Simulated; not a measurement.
Computed results, one entry a study.

**Electron–phonon scattering in ordered AlRh**

It takes space group Pm-3m (No. 221, cubic). Conventional cell: a = 2.948 Å, b = 2.948 Å, c = 2.948 Å, α = 90.00°, β = 90.00°, γ = 90.00°. Nearest to Al lie 8 Rh at 2.55 Å. Rh has 8 Al at 2.55 Å nearest. Farther neighbours are not listed.

```xyz
2
Lattice="2.9483 0.0000 0.0000 0.0000 2.9483 0.0000 0.0000 0.0000 2.9483" Properties=species:S:1:pos:R:3 pbc="T T T"
Al    0.0000    0.0000    0.0000
Rh    1.4742    1.4742    1.4742
```

```yaml
method: DFT LDA, scalar-relativistic, plane waves, PAW (and 1 further level or step)
program: unnamed code
settings_of_one_run: cutoff 420 eV, 9×9×9 k-mesh, Methfessel-Paxton occupations, smearing width 0.2 eV, 16×16×16 scattering mesh, 3×3×3 q-mesh
cost: 10 runs, 3.7 min in all on 4 threads of Arm Neoverse V2, shared host (the runs of this entry)
notes: The structure was built from a prototype and need not be the compound’s stable phase. The program’s warnings: structure snapped to symmetry. The resistivity is not converged: the component that moves most changes by 46 % between the two finest meshes at 300 K. The structure is a hand-built model. In the run quoted no mode is imaginary at the wavevectors of the 3×3×3 mesh; wavevectors off that mesh are interpolated. Only scattering by harmonic phonons counts; impurities, grain boundaries and thermal expansion are left out. The structure was built by hand as an ordered model, and its stability against other phases was not tested.
run: LDA, q 3×3×3, k 9×9×9, scattering 16×16×16
coupling_constant_lambda: 0.122
log_mean_phonon_energy_omega_log: 21.8 meV
states_at_the_fermi_level: 0.228 states/eV/spin/cell
resistivity_at_300_k: 5.03 μΩ cm
drude_plasma_energy: 4.71 eV
resistivity_times_mean_free_path: 17.6 × 10⁻¹⁶ Ω m²
hall_coefficient_at_300_k: 20 × 10⁻¹¹ m³/C
change_between_its_two_finest_scattering_meshes: λ 7 %, resistivity at 300 K 46 %
time_of_that_run: 1.8 min
```

On the last rung that gave a resistivity at the base settings (q 3×3×3, k 9×9×9, scattering 16×16×16), ordered AlRh has λ = 0.12 and a phonon-limited resistivity of 5.03 μΩ cm at 300 K.

[Logs are printed without paths, hosts, clocks, repeated set-up lines and the standing remarks that a program may print on its own settings, such as how far it seeks lower states.]

[Hosts, paths, dates, database ids (printed as entryN), source tags and the programs' standing remarks are cut or masked in the printed files.]
